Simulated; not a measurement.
# Band gap of WS2/WS2/WS2 (multilayer of trigonal-prismatic sheets) from density functionals to GW

Wanted: a ladder of band gaps for WS2/WS2/WS2 (multilayer of trigonal-prismatic sheets), cheapest first.

Calculated with an electronic-structure code; density functionals, hybrids and G0W0, plane waves, PAW.

## Step 1: Set-up

The cell holds 9 atoms: 3 W and 6 S. Cell: a = 3.156 Å, b = 3.156 Å, c = 53.800 Å, α = 90.0°, β = 90.0°, γ = 120.0°. Regions: layer 1 (WS2), 3 atoms (1 W and 2 S); layer 2 (WS2), 3 atoms (1 W and 2 S); layer 3 (WS2), 3 atoms (1 W and 2 S). Vacuum lies along c.

The structure was relaxed with PBE-D3(BJ). At the settings of the band run the largest force is still 0.12 eV/Å. The runs that relaxed it are not among those shown. Spin-orbit coupling is left out unless a step names it. The default PAW set here is soft_2. Its files were made with PBE. The Coulomb interaction is cut off across the vacuum.

## Step 2: PBE on the 9×9×1 mesh

Levels along a band path, at the cheap level, show where the edges lie and whether the meshes to come will hold them.

This step: DFT, PBE, plane waves, PAW.

File input.yaml:

```yaml
crystal:
  lattice:
    - [3.1558784816, 0.0, 0.0]
    - [-1.5779392408, 2.7330709363, 0.0]
    - [0.0, 0.0, 53.8]
  atoms:
    - { symbol: W, position: [0.3333333333, 0.6666666667, 0.3870100169] }
    - { symbol: S, position: [0.6666666667, 0.3333333333, 0.4162776184] }
    - { symbol: S, position: [0.6666666667, 0.3333333333, 0.3577055322] }
    - { symbol: W, position: [0.6666666667, 0.3333333333, 0.5] }
    - { symbol: S, position: [0.3333333333, 0.6666666667, 0.5292536339] }
    - { symbol: S, position: [0.3333333333, 0.6666666667, 0.4707463661] }
    - { symbol: W, position: [0.3333333333, 0.6666666667, 0.6129899831] }
    - { symbol: S, position: [0.6666666667, 0.3333333333, 0.6422944678] }
    - { symbol: S, position: [0.6666666667, 0.3333333333, 0.5837223816] }
  periodic: [true, true, false]
kpoints:
  mp_grid: { grid: [9, 9, 1] }
  band_path:
    path:
      - [0, 0, 0]
      - [0.5, 0, 0]
      - [0.3333333333333, 0.3333333333333, 0]
      - [0, 0, 0]
    npoints: 10
hamiltonian:
  xc: pbe
scf:
  occupations: { method: fermi_dirac, width: 0.02 }
  n_extra_bands: 7
output:
  eigenvalues: true
  forces: true
  stress: true
  write_density: true
  write_potential: true
  elf: true
  volumetric_format: npy
```

On the command line:

```sh
dft run input.yaml --threads 3 --pin off --max-ram 92160MiB --backend cuda --events-out ev --progress --plain --runs-dir out --devices 1 --max-vram 13GiB
```

Numbers of over 12 decimals in the logs are rounded to 6 here.

The program printed:

```text
scf.n_extra_bands = 7 over 39 filled bands (N_el = 78.0): the run solves 46 bands
GPUs: using 1 of 1 available (devices: 1).
Engine: dft, x86_64-unknown-linux-gnu
Pseudopotentials: kind: paw
Pseudopotential: W, paw, valence charge 14, recommended cutoff 420 eV (normal), W.paw
Pseudopotential: S, paw, valence charge 6, recommended cutoff 420 eV (normal), S.paw
Functional definition: PBE
  parameter kappa = 0.804
  parameter beta = 0.066725
  exchange = pbe_x(kappa = kappa, mu = beta*pi^2/3)
  correlation = pbe_c(beta = beta)
device memory: the entry about to start is reckoned to put 6.0 GiB on a device that reports 35.3 GiB free (of which the cap on the GPU budget leaves the run 13.0 GiB)
GPU FFT provider: cuFFT
GPU libraries: cuBLAS 13.8.2, cuFFT 12.4.0, cuSOLVER 12.3.4
Crystal: 9 atoms, lattice volume = 464.038 Å³
Basis set: ecut = 420 eV, 8963 PW (Γ), exchange–correlation on 48×48×720 points (8 copies of the dense FFT grid, shifted against one another)
Bands: 46, of which v1, the nominal top of the filled ones, is band 39 counted from 1 (38 counted from 0)
Symmetry: 12 space group operations
Space group: P-6m2 (ITA 187), of the structure as read, at distance tolerance 7.7e-5 Å
k-points: 12 of 81 (time reversal used)
Non-local potential: W, projectors of the file, l = 0: 3, l = 1: 2, l = 2: 2, l = 3: 1
Non-local potential: S, projectors of the file, l = 0: 2, l = 1: 2, l = 2: 2
PAW form: soft (Blöchl's): semilocal exchange-correlation on the pseudo side does not see the compensation charge
PAW one-centre angular grid: W, 590 points (default); XC on 64 Gauss nodes
PAW one-centre angular grid: S, 110 points (default); XC on 64 Gauss nodes
Initial density: superposition of atomic densities (neutral atoms: chi_scale 0, normalization atom), corrected by the library's trained network
Initial wavefunctions: pseudopotential atomic-orbital guess
GPU buffer pool allocated for 207360 grid points (all kernels)
GPU transforms: local potential and band sums: pruned to the plane-wave sphere, on 24×24×360
Functional: x = pbe(κ = 0.804, μ = 0.219515), c = pbe(β = 0.066725)
SCF iter   1: F=—  HF=-36574.124337 eV  |F-HF|=—  |Δ(HF+E_count)|=         —  Δρ=3.18e-3  dr2=6.32e-2  ethr=1.77e-3  ⟨swp⟩=11.8  Hψ=3576  notcnv=0
preconditioner: auto → Resta (q_TF=auto, 2.027 Å⁻¹)  ε∞=3.4  [insulator: Δε(μ)=1.200 eV  Ē_g=8.225 eV  σ=0.020 eV  W_gap=1.00  n_scr=34 (ndim 8)  ℏωp=12.7 eV  f_vac=0.650  D(μ)=0.00/eV (n_scr^D=0)  ε∞_Penn≈3.4  vacuum switching on, ρ_ref=4.9e-3 e/Å³]
SCF iter   2: F=—  HF=-36574.137799 eV  |F-HF|=—  |Δ(HF+E_count)|=   1.35e-2  Δρ=1.90e-3  dr2=3.45e-2  ethr=8.10e-5  ⟨swp⟩=4.4  Hψ=1544  notcnv=0  defer=19
SCF iter   3: F=—  HF=-36574.138052 eV  |F-HF|=—  |Δ(HF+E_count)|=   2.53e-4  Δρ=1.22e-3  dr2=3.21e-3  ethr=4.42e-5  ⟨swp⟩=4.2  Hψ=1137  notcnv=0  defer=20
SCF iter   4: F=—  HF=-36574.142294 eV  |F-HF|=—  |Δ(HF+E_count)|=   4.24e-3  Δρ=4.13e-4  dr2=1.58e-3  ethr=4.12e-6  ⟨swp⟩=3.8  Hψ=1366  notcnv=0  defer=20
SCF iter   5: F=—  HF=-36574.142286 eV  |F-HF|=—  |Δ(HF+E_count)|=   8.03e-6  Δρ=8.63e-5  dr2=4.64e-5  ethr=2.03e-6  ⟨swp⟩=2.8  Hψ=940  notcnv=0  defer=19
SCF iter   6: F=—  HF=-36574.142629 eV  |F-HF|=—  |Δ(HF+E_count)|=   3.43e-4  Δρ=3.32e-5  dr2=8.49e-6  ethr=5.95e-8  ⟨swp⟩=3.6  Hψ=1407  notcnv=0  defer=19
SCF iter   7: F=—  HF=-36574.142631 eV  |F-HF|=—  |Δ(HF+E_count)|=   2.57e-6  Δρ=9.95e-6  dr2=9.85e-7  ethr=1.09e-8  ⟨swp⟩=2.8  Hψ=976  notcnv=0  defer=19
SCF iter   8: F=—  HF=-36574.142632 eV  |F-HF|=—  |Δ(HF+E_count)|=   2.68e-7  Δρ=3.42e-6  dr2=1.10e-7  ethr=1.26e-9  ⟨swp⟩=3.2  Hψ=1167  notcnv=0  defer=19
SCF iter   9: F=—  HF=-36574.142632 eV  |F-HF|=—  |Δ(HF+E_count)|=   2.08e-9  Δρ=3.00e-6  dr2=1.32e-7  ethr=1.28e-10  ⟨swp⟩=26.1  Hψ=7144  notcnv=0
SCF iter  10: F=-36574.142632 eV  HF=-36574.142632 eV  |F-HF|=1.50e-9  |Δ(HF+E_count)|=   1.86e-8  Δρ=4.99e-7  dr2=9.98e-10  ethr=1.28e-10  ⟨swp⟩=13.7  Hψ=5613  notcnv=0
SCF 1 converged in 10 iterations: F = -36574.142632 eV  dr2 = 9.98e-10
[...]
device memory: the entry about to start is reckoned to put 4.2 GiB on a device that reports 35.2 GiB free (of which the cap on the GPU budget leaves the run 13.0 GiB)
NSCF: frozen V_eff on 31 k-points
SCF converged after 10 iterations
Free energy (F): -36574.142632 eV
Harris-Foulkes:  -36574.142632 eV  (|F-HF|=1.50e-9)
Internal energy: -36574.142632 eV  (E = F + TS)
E sigma→0 (E₀):  -36574.142632 eV
Fermi energy:    -4.540969 eV
--- Per-component energies (eV) ---
  E_band       = -1867.870014
  E_kinetic    = 2000.931255
  E_local      = -487659.454325  (includes V_loc(G=0)·N_el)
  E_nonlocal   = 172.112227
  E_hartree    = 242635.108998
  E_xc         = -1387.358214
  E_vxc        = -1246.307056  (∫ρ·V_xc dr)
  E_paw        = -29289.464738  (= ΣΔE_a)
  E_vpaw       = -405.358930  (= ΣTr[D̂ρ^β])
  E_aug_tail   = -0.000186  (compensation charges beyond the density's cutoff)
  E_ewald      = 236953.982351
  E_smearing   = -0.000000  (= −TS)
  E_closure    = -0.000000  (closes the sum)
  Σ components = -36574.142632   (vs F -36574.142632, Δ=0.00e0)
--- Forces (eV/Å), atoms counted from 1 ---
  atom   1  W      0.00000000     0.00000000    -0.08953241
  atom   2  S      0.00000000    -0.00000000    -0.01769765
  atom   3  S      0.00000000    -0.00000000    -0.11991536
  atom   4  W      0.00000000    -0.00000000    -0.00000000
  atom   5  S      0.00000000     0.00000000     0.00059999
  atom   6  S      0.00000000     0.00000000    -0.00059999
  atom   7  W      0.00000000     0.00000000     0.08953241
  atom   8  S     -0.00000000    -0.00000000     0.11991536
  atom   9  S      0.00000000    -0.00000000     0.01769765
  max |Σ_I F_I| component: 2.66e-17 eV/Å
--- 2D stress c σ (N/m, compression-positive) ---
        6.851221       0.000000       0.000000
       -0.000000       6.851221       0.000000
        0.000000       0.000000       0.000000
  P = ½ c Tr σ = 6.8512 N/m
--- Band table (eV; the first three rows and the last of 12) ---
  k-point 0: bands = [... 35 lower, -7.0385, -6.1024, -5.5019, -5.1342, -2.7775, -2.7775, -2.7694, -2.7694, ... 3 higher]
  k-point 1: bands = [... 35 lower, -6.7116, -6.1270, -5.7085, -5.5020, -3.0880, -3.0233, -2.9262, -2.9016, ... 3 higher]
  k-point 2: bands = [... 35 lower, -6.9598, -6.4745, -6.3953, -6.3848, -3.6291, -3.3657, -3.1824, -3.0792, ... 3 higher]
  k-point 11: bands = [... 35 lower, -8.0294, -5.7930, -5.7036, -5.6224, -3.7699, -3.7565, -3.7564, -2.9130, ... 3 higher]
```

Elapsed: 12 s, on 1 × NVIDIA H100 80GB HBM3 (shared by 6 runs) with 3 threads of AMD EPYC 7R13 (Zen 3), shared host; peak memory 1.1 GiB.

Numbers from this step:

- filled bands: 39
- gap: 1.134 eV
- valence top at: Γ
- conduction bottom at: k = (0.167, 0.167, 0.000)
- least direct gap: 1.852 eV
- cell height: 53.80 Å
- thickness between outer atoms: 15.31 Å
- ionisation potential (top face): 5.134 eV
- electron affinity (top face): 4.000 eV

The gap is indirect, with the least direct gap 0.72 eV higher.

## Step 3: PBE+SOC on the 9×9×1 mesh

The many-body steps leave out spin-orbit coupling, so its effect is taken from a two-component run, with twice the bands.

This step: DFT, PBE with spin-orbit coupling, plane waves, PAW.

Changes to input.yaml since step 2:

```diff
@@ -20,7 +20,7 @@
     path:
-      - [0, 0, 0]
-      - [0.5, 0, 0]
-      - [0.3333333333333, 0.3333333333333, 0]
-      - [0, 0, 0]
-    npoints: 10
+      - [0.0, 0.0, 0.0]
+      - [0.5, 0.0, 0.0]
+      - [0.3333333333, 0.3333333333, 0.0]
+      - [0.1666666667, 0.1666666667, 0.0]
+    npoints: 1
 hamiltonian:
@@ -29,3 +29,6 @@
   occupations: { method: fermi_dirac, width: 0.02 }
-  n_extra_bands: 7
+  n_extra_bands: 14
+magnetization:
+  noncollinear: true
+  spin_orbit: true
 output:
```

The program printed:

```text
[...]
GPUs: using 1 of 1 available (devices: 1).
[...]
non-collinear run that drives no moment, with spin-orbit: no starting moment large enough to seed its density (crystal.atoms[].spin), no starting occupations that ask for one, no magnetisation constraint and no magnetic field, so the semilocal B_xc is pinned to zero
[...]
GPU FFT provider: cuFFT
GPU libraries: cuBLAS 13.8.2, cuFFT 12.4.0, cuSOLVER 12.3.4
Crystal: 9 atoms, lattice volume = 464.038 Å³
Basis set: ecut = 420 eV, 8963 PW (Γ), exchange–correlation on 48×48×720 points (8 copies of the dense FFT grid, shifted against one another)
Bands: 92, of which v1, the nominal top of the filled ones, is band 78 counted from 1 (77 counted from 0)
Symmetry: 12 space group operations + 12 with time reversal
[...]
k-points: 12 of 81 (time reversal used)
[...]
atom   5  S      0.00000000     0.00000000    -0.00179639
  atom   6  S      0.00000000     0.00000000     0.00179639
  atom   7  W     -0.00000000     0.00000000     0.08932341
  atom   8  S     -0.00000000    -0.00000000     0.11667462
  atom   9  S      0.00000000    -0.00000000     0.02021302
  max |Σ_I F_I| component: 1.39e-17 eV/Å
--- 2D stress c σ (N/m, compression-positive) ---
        6.693843       0.000000       0.000000
       -0.000000       6.693843       0.000000
        0.000000       0.000000       0.000000
  P = ½ c Tr σ = 6.6938 N/m
--- Band table (eV; the first three rows and the last of 12) ---
  k-point 0: bands = [... 74 lower, -5.4809, -5.4809, -5.1142, -5.1142, -2.8680, -2.8680, -2.8503, -2.8503, ... 10 higher]
  k-point 1: bands = [... 74 lower, -5.6917, -5.6917, -5.4842, -5.4842, -3.1589, -3.1589, -3.1028, -3.1028, ... 10 higher]
  k-point 2: bands = [... 74 lower, -6.3751, -6.3751, -6.3624, -6.3624, -3.6662, -3.6662, -3.4277, -3.4277, ... 10 higher]
  k-point 11: bands = [... 74 lower, -5.9035, -5.4876, -5.4859, -5.4616, -3.8185, -3.8046, -3.7985, -3.7755, ... 10 higher]
[key lines of the parts left out:]
SCF converged after 11 iterations
Magnetization: |M| = 0.0000 μB,  M = (+0.0000, +0.0000, +0.0000) μB
Free energy (F): -36647.961440 eV
Fermi energy:    -4.547992 eV
```

Elapsed: 11 s, on 1 × NVIDIA H100 80GB HBM3 (shared by 6 runs) with 3 threads; peak memory 1.5 GiB.

This step gave:

```
gap                             : 1.079 eV
valence top at                  : Γ
conduction bottom at            : k = (0.167, 0.167, 0.000)
least direct gap                : 1.643 eV
cell height                     : 53.80 Å
thickness between outer atoms   : 15.31 Å
ionisation potential (top face) : 5.114 eV
electron affinity (top face)    : 4.035 eV
```

The gap stands −0.06 eV against PBE.

## Step 4: HSE06 on the 9×9×1 mesh

HSE06 mixes in a quarter of exact exchange at short range. Exchange couples all pairs of k points, which makes a full band path dear, so levels are read on the mesh and at chosen points.

This step: DFT, HSE06, plane waves, PAW.

Changes to input.yaml since step 3:

```diff
@@ -26,16 +26,7 @@
 hamiltonian:
-  xc: pbe
+  xc: hse06
 scf:
-  occupations: { method: fermi_dirac, width: 0.02 }
-  n_extra_bands: 14
-magnetization:
-  noncollinear: true
-  spin_orbit: true
+  occupations: { method: fixed }
+  n_extra_bands: 7
 output:
   eigenvalues: true
-  forces: true
-  stress: true
-  write_density: true
-  write_potential: true
-  elf: true
-  volumetric_format: npy
```

The program printed:

```text
[...]
GPUs: using 1 of 1 available (devices: 1).
[...]
davidson cushion auto → on  (no smearing: the cushion is to keep the highest requested band from converging to the state above it; pin scf.eigensolver.cushion to override)
[...]
GPU FFT provider: cuFFT
GPU libraries: cuBLAS 13.8.2, cuFFT 12.4.0, cuSOLVER 12.3.4
Crystal: 9 atoms, lattice volume = 464.038 Å³
Basis set: ecut = 420 eV, 8963 PW (Γ)
[...]
k-point 0: bands = [... 35 lower, -7.7309, -6.5728, -5.9366, -5.5184, -2.4654, -2.4654, -2.4568, -2.4568, ... 3 higher]
  k-point 1: bands = [... 35 lower, -7.3696, -6.6149, -6.1720, -5.9250, -2.8346, -2.7632, -2.6445, -2.6430, ... 3 higher]
  k-point 2: bands = [... 35 lower, -7.6579, -7.0096, -6.9266, -6.9095, -3.4278, -3.1451, -2.9525, -2.8389, ... 3 higher]
  k-point 11: bands = [... 35 lower, -8.8599, -6.2020, -6.1068, -6.0189, -3.6786, -3.6647, -3.6646, -2.5907, ... 3 higher]
  the weakly bound empty levels are not read free of the cell's end (exact_exchange)
[key lines of the parts left out:]
Free energy (F): -36580.280851 eV
Fermi energy:    -5.518437 eV
```

Elapsed: 75 s, on 1 × NVIDIA H100 80GB HBM3 (shared by 6 runs) with 3 threads; peak memory 2.4 GiB; 2.2 min of CPU time.

Numbers from this step:

```yaml
gap: 1.677 eV
valence_top_at: Γ
conduction_bottom_at: k = (0.167, 0.167, 0.000)
least_direct_gap: 2.340 eV
ionisation_potential_top_face: 5.518 eV
electron_affinity_top_face: 3.841 eV
```

The gap stands +0.54 eV against PBE.

## Step 5: G0W0@PBE, 9×9×1 mesh, 617 empty bands, screening to 70 eV

Now the one-shot GW correction: screening in the RPA, then the self-energy of the levels asked for.

This step: G0W0 on PBE, plane waves, PAW.

Changes to input.yaml since step 4:

```diff
@@ -18,15 +18,12 @@
   mp_grid: { grid: [9, 9, 1] }
-  band_path:
-    path:
-      - [0.0, 0.0, 0.0]
-      - [0.5, 0.0, 0.0]
-      - [0.3333333333, 0.3333333333, 0.0]
-      - [0.1666666667, 0.1666666667, 0.0]
-    npoints: 1
 hamiltonian:
-  xc: hse06
+  xc: pbe
 scf:
   occupations: { method: fixed }
-  n_extra_bands: 7
-output:
-  eigenvalues: true
+  convergence: { dr2_threshold: 1.0e-10 }
+gw:
+  n_empty_bands: 617
+  ecut_chi: 70.0
+  qp_bands: [v3, c3]
+  qp_kpoints: band_edges
+  screening: { model: contour_deformation }
```

The program printed:

```text
GPUs: using 1 of 1 available (devices: 1).
[...]
GPU FFT provider: cuFFT
GPU libraries: cuBLAS 13.8.2, cuFFT 12.4.0, cuSOLVER 12.3.4
Crystal: 9 atoms, lattice volume = 464.038 Å³
Basis set: ecut = 420 eV, 8963 PW (Γ)
Bands: 48, of which v1, the nominal top of the filled ones, is band 39 counted from 1 (38 counted from 0)
[... 1 set-up line as in the run before ...]
[...]
k-points: 12 of 81 (time reversal used)
[...]
7    42     -2.9230   -15.0614    -4.0487   -19.6904  0.7434    -2.3345    -2.3428  root *
[...]
11    39     -5.6222   -18.9714     0.5744   -18.3608  0.7547    -5.6585    -5.6584  root
    11    40     -3.7698   -15.8590    -3.5171   -19.9233  0.7570    -3.2179    -3.2227  root
    11    41     -3.7564   -15.8553    -3.5057   -19.9285  0.7529    -3.1835    -3.1890  root
    11    42     -3.7563   -15.8586    -3.5058   -19.9319  0.7529    -3.1833    -3.1888  root
[key lines of the parts left out:]
SCF converged after 12 iterations
Free energy (F): -36574.142713 eV
Fermi energy:    -5.134113 eV
```

It took 2.9 min on 1 × NVIDIA H100 80GB HBM3 (shared by 6 runs) with 3 threads; peak memory 3.4 GiB; 5.2 min of CPU time.

This step gave:

- bands summed: 656
- plane waves in the screening matrix: 601
- G0W0 gap on the mesh: 1.722 eV
- k of the valence top: 0, 0, 0
- k of the conduction bottom: 0.1111, 0.2222, 0
- starting gap on the mesh: 1.236 eV
- least direct G0W0 gap on the computed points: 2.436 eV

The gap on the mesh goes from 1.24 eV to 1.72 eV, a correction of +0.49 eV. Between the two edge states, bare exchange in place of the xc potential would open the gap by 4.72 eV, and correlation takes back 4.24 eV. The start differs from the 1.13 eV found before because this mesh misses an edge.

## Step 6: The ladder

Times are wall times on 1 × NVIDIA H100 80GB HBM3 (shared by 6 runs) with 3 threads of AMD EPYC 7R13 (Zen 3), shared host, good to a factor of about two. G0W0 rows are gaps on the mesh, lowered by the amount that the mesh misses the start's edges, a rough step that assumes the same correction there, and left as they are where G0W0 moved an edge. Each GW time includes its own self-consistent start, and the row with a band path holds that path's cost.

| level | mesh | empty bands, cutoff | gap (eV) | least direct gap (eV) | time |
| --- | --- | --- | --- | --- | --- |
| PBE | 9×9×1 | - | 1.13 | 1.85 | 12 s |
| PBE+SOC | 9×9×1 | - | 1.08 | 1.64 | 11 s |
| HSE06 | 9×9×1 | - | 1.68 | 2.34 | 75 s |
| G0W0@PBE | 9×9×1 | 617, 70 eV | 1.62 | - | 2.9 min |

## Step 7: Outcome

```
PBE              : 1.13 eV
PBE+SOC          : 1.08 eV
HSE06            : 1.68 eV
G0W0@PBE         : 1.62 eV (656 bands)
how G0W0 is read : gap on the mesh, lowered by the amount that the mesh misses the start's edges, a rough step that assumes the same correction there
known limits     : not at the basis limit; coarse mesh for a sheet; no spin-orbit coupling
```

The lowest rung within 0.25 eV of G0W0@PBE is HSE06 (1.68 eV). Of the functionals, HSE06 lies nearest G0W0@PBE (+0.06 eV), at 0.43 times its time. Spin-orbit coupling changes the PBE gap by −0.06 eV; only rows marked SOC hold it. Bands and cutoff are finite, so the gap is not at the basis limit. The miss can reach some tenths of an eV and take either sign; the mesh is an error of its own. The mesh in the plane is coarse for a sheet; gap and any exciton binding can still move on denser ones.

[Paths, hosts, dates, memory and timing lines, banners, echoed tables and standing remarks are left out of the program output.]

[Logs are printed without paths, hosts, clocks, repeated set-up lines and the standing remarks that a program may print on its own settings, such as how far it seeks lower states.]

[Runs of the session that timed out or met a known fault of the program may be left out.]

[Cells called generated may have been cut or substituted from an entry of the Crystallography Open Database or the Materials Project.]

[Hosts, paths, dates, database ids (printed as entryN), source tags and the programs' standing remarks are cut or masked in the printed files.]
